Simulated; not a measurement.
# One crystal, many levels of theory: SnS2/SnS2/SnS2 (1T multilayer)

Aim: the gap of SnS2/SnS2/SnS2 (1T multilayer) at several levels of theory on one structure, with the time that each takes.

Program: an electronic-structure code. Level of theory: density functionals, hybrids and G0W0, plane waves, PAW. Results are calculated unless marked as measured.

This is a report of a sequence of runs, with most program output left out.

## (1) Set-up

The cell holds 9 atoms: 3 Sn and 6 S. Cell: a = 3.669 Å, b = 3.669 Å, c = 52.400 Å, α = 90.0°, β = 90.0°, γ = 120.0°. Regions: layer 1 (SnS2), 3 atoms (1 Sn and 2 S); layer 2 (SnS2), 3 atoms (1 Sn and 2 S); layer 3 (SnS2), 3 atoms (1 Sn and 2 S). Vacuum lies along c.

The structure was relaxed with PBE-D3(BJ). At the settings of the band run the largest force is still 0.09 eV/Å. The runs that relaxed it are not among those shown. The Coulomb interaction is cut off across the vacuum.

## (2) PBE on the 6×6×1 mesh

The cheap functional maps the bands first; the places of the edges decide which points the dearer methods must see.

This step: DFT, PBE, plane waves, PAW; PAW set soft_1.

Contents of input.yaml:

```yaml
crystal:
  lattice:
    - [3.6694290273, 0.0, 0.0]
    - [-1.8347145136, 3.177818755, 0.0]
    - [0.0, 0.0, 52.4]
  atoms:
    - { symbol: Sn, position: [0.0, 0.0, 0.3889568401] }
    - { symbol: S, position: [0.3333333333, 0.6666666667, 0.4171788905] }
    - { symbol: S, position: [0.6666666667, 0.3333333333, 0.3606875406] }
    - { symbol: Sn, position: [0.0, 0.0, 0.5] }
    - { symbol: S, position: [0.3333333333, 0.6666666667, 0.5282058993] }
    - { symbol: S, position: [0.6666666667, 0.3333333333, 0.4717941007] }
    - { symbol: Sn, position: [0.0, 0.0, 0.6110431599] }
    - { symbol: S, position: [0.3333333333, 0.6666666667, 0.6393124594] }
    - { symbol: S, position: [0.6666666667, 0.3333333333, 0.5828211095] }
  periodic: [true, true, false]
kpoints:
  mp_grid: { grid: [6, 6, 1] }
  band_path:
    path:
      - [0, 0, 0]
      - [0.5, 0, 0]
      - [0.3333333333333, 0.3333333333333, 0]
      - [0, 0, 0]
    npoints: 10
hamiltonian:
  xc: pbe
  pseudopotentials: { kind: paw, paw: { folder: soft_1 } }
scf:
  occupations: { method: fermi_dirac, width: 0.02 }
  n_extra_bands: 7
output:
  eigenvalues: true
  forces: true
  stress: true
  write_density: true
  write_potential: true
  elf: true
  volumetric_format: npy
```

Started as:

```sh
dft run input.yaml --threads 3 --pin off --max-ram 92160MiB --backend cuda --events-out ev --progress --plain --runs-dir out --devices 1 --max-vram 13GiB
```

Run time: 10 s. Hardware: 1 × NVIDIA H100 80GB HBM3 (shared by 6 runs) with 3 threads of AMD EPYC 7R13 (Zen 3), shared host; peak memory 1.1 GiB; 12 s of CPU time.

Numbers from this step:

* filled bands: 39
* gap: 1.472 eV
* valence top at: k = (0.100, 0.100, 0.000)
* conduction bottom at: k = (0.450, 0.000, 0.000)
* least direct gap: 1.717 eV
* cell height: 52.4 Å
* thickness between outer atoms: 14.60 Å
* ionisation potential (top face): 6.674 eV
* electron affinity (top face): 5.202 eV

The gap is indirect, with the least direct gap 0.25 eV higher.

## (3) PBE+SOC on the 6×6×1 mesh

The many-body steps leave out spin-orbit coupling, so its effect is taken from a two-component run, with twice the bands.

This step: DFT, PBE with spin-orbit coupling, plane waves, PAW; PAW set soft_1.

input.yaml, the sections that differ from step 2:

```yaml
kpoints:
  mp_grid: { grid: [6, 6, 1] }
  band_path:
    path:
      - [0.0, 0.0, 0.0]
      - [0.5, 0.0, 0.0]
      - [0.3333333333, 0.3333333333, 0.0]
      - [0.1, 0.1, 0.0]
      - [0.45, 0.0, 0.0]
    npoints: 1
hamiltonian:
  xc: pbe
  pseudopotentials: { kind: paw_fr, paw: { folder: soft_1 } }
scf:
  occupations: { method: fixed }
  n_extra_bands: 14
magnetization:
  noncollinear: true
  spin_orbit: true
# crystal, output: as in step 2
```

It took 9.7 s on 1 × NVIDIA H100 80GB HBM3 (shared by 6 runs) with 3 threads; peak memory 1.5 GiB.

This step gave:

| Quantity | Value |
| --- | --- |
| gap | 1.474 eV |
| valence top at | k = (0.100, 0.100, 0.000) |
| conduction bottom at | k = (0.450, 0.000, 0.000) |
| least direct gap | 1.720 eV |
| cell height | 52.4 Å |
| thickness between outer atoms | 14.60 Å |
| ionisation potential (top face) | 6.670 eV |
| electron affinity (top face) | 5.196 eV |

The gap is that of PBE.

## (4) HSE06 on the 6×6×1 mesh

HSE06 mixes in a quarter of exact exchange at short range. Exchange couples all pairs of k points, which makes a full band path dear, so levels are read on the mesh and at chosen points.

This step: DFT, HSE06, plane waves, PAW; PAW set soft_1.

input.yaml: that of step 3 with these lines changed.

```diff
@@ -27,17 +27,8 @@
 hamiltonian:
-  xc: pbe
-  pseudopotentials: { kind: paw_fr, paw: { folder: soft_1 } }
+  xc: hse06
+  pseudopotentials: { kind: paw, paw: { folder: soft_1 } }
 scf:
   occupations: { method: fixed }
-  n_extra_bands: 14
-magnetization:
-  noncollinear: true
-  spin_orbit: true
+  n_extra_bands: 7
 output:
   eigenvalues: true
-  forces: true
-  stress: true
-  write_density: true
-  write_potential: true
-  elf: true
-  volumetric_format: npy
```

The job ended after 50 s (1 × NVIDIA H100 80GB HBM3 (shared by 6 runs) with 3 threads; peak memory 1.7 GiB; 90 s of CPU time).

This step gave:

| Quantity | Value |
| --- | --- |
| gap | 2.327 eV |
| valence top at | k = (0.100, 0.100, 0.000) |
| conduction bottom at | k = (0.450, 0.000, 0.000) |
| least direct gap | 2.549 eV |
| ionisation potential (top face) | 7.337 eV |
| electron affinity (top face) | 5.010 eV |

The gap stands +0.86 eV against PBE.

## (5) G0W0@PBE, 6×6×1 mesh, 812 empty bands, screening to 70 eV, PAW set soft_1 files

Now the one-shot GW correction: screening in the RPA, then the self-energy of the levels asked for. This step takes PAW set soft_1 files.

This step: G0W0 on PBE, plane waves, PAW; PAW set soft_1.

input.yaml: that of step 4 with these lines changed.

```diff
@@ -18,12 +18,4 @@
   mp_grid: { grid: [6, 6, 1] }
-  band_path:
-    path:
-      - [0.0, 0.0, 0.0]
-      - [0.5, 0.0, 0.0]
-      - [0.3333333333, 0.3333333333, 0.0]
-      - [0.1, 0.1, 0.0]
-      - [0.45, 0.0, 0.0]
-    npoints: 1
 hamiltonian:
-  xc: hse06
+  xc: pbe
   pseudopotentials: { kind: paw, paw: { folder: soft_1 } }
@@ -31,4 +23,8 @@
   occupations: { method: fixed }
-  n_extra_bands: 7
-output:
-  eigenvalues: true
+  convergence: { dr2_threshold: 1.0e-10 }
+gw:
+  n_empty_bands: 812
+  ecut_chi: 70.0
+  qp_bands: [v3, c3]
+  qp_kpoints: band_edges
+  screening: { model: contour_deformation }
```

Wall time 70 s (1 × NVIDIA H100 80GB HBM3 (shared by 6 runs) with 3 threads); peak memory 3.4 GiB.

This step gave:

```
bands summed                                 : 851
plane waves in the screening matrix          : 869
G0W0 gap on the mesh                         : 2.429 eV
k of the valence top                         : 0, 0.1667, 0
k of the conduction bottom                   : 0, -0.5, 0
starting gap on the mesh                     : 1.527 eV
least direct G0W0 gap on the computed points : 2.657 eV
```

The gap on the mesh goes from 1.53 eV to 2.43 eV, a correction of +0.90 eV. Between the two edge states, bare exchange in place of the xc potential would open the gap by 5.88 eV, and correlation takes back 4.97 eV. The start differs from the 1.47 eV found before because this mesh misses an edge.

## (6) The ladder

Times are wall times on 1 × NVIDIA H100 80GB HBM3 (shared by 6 runs) with 3 threads of AMD EPYC 7R13 (Zen 3), shared host, good to a factor of about two. G0W0 rows are gaps on the mesh, lowered by the amount that the mesh misses the start's edges, a rough step that assumes the same correction there, and left as they are where G0W0 moved an edge. Each GW time includes its own self-consistent start, and the row with a band path holds that path's cost.

```csv
level,mesh,"empty bands, cutoff",gap (eV),least direct gap (eV),time
PBE,6×6×1,-,1.47,1.72,10 s
PBE+SOC,6×6×1,-,1.47,1.72,9.7 s
HSE06,6×6×1,-,2.33,2.55,50 s
G0W0@PBE,6×6×1,"812, 70 eV",2.37,-,70 s
```

## (7) What came out

```
PBE              : 1.47 eV
PBE+SOC          : 1.47 eV
HSE06            : 2.33 eV
G0W0@PBE         : 2.37 eV (851 bands)
how G0W0 is read : gap on the mesh, lowered by the amount that the mesh misses the start's edges, a rough step that assumes the same correction there
known limits     : not at the basis limit; coarse mesh for a sheet; no spin-orbit coupling
```

What this shows: The lowest rung within 0.25 eV of G0W0@PBE is HSE06 (2.33 eV). Of the functionals, HSE06 lies nearest G0W0@PBE (−0.05 eV). Spin-orbit coupling changes the PBE gap by +0.002 eV; only rows marked SOC hold it. Bands and cutoff are finite, so the gap is not at the basis limit. The miss can reach some tenths of an eV and take either sign; the mesh is an error of its own. The mesh in the plane is coarse for a sheet; gap and any exciton binding can still move on denser ones.

[Paths, hosts, dates, memory and timing lines, banners, echoed tables and standing remarks are left out of the program output.]

[Logs are printed without paths, hosts, clocks, repeated set-up lines and the standing remarks that a program may print on its own settings, such as how far it seeks lower states.]

[Runs of the session that timed out or met a known fault of the program may be left out.]

[Cells called generated may have been cut or substituted from an entry of the Crystallography Open Database or the Materials Project.]

[Hosts, paths, dates, database ids (printed as entryN), source tags and the programs' standing remarks are cut or masked in the printed files.]
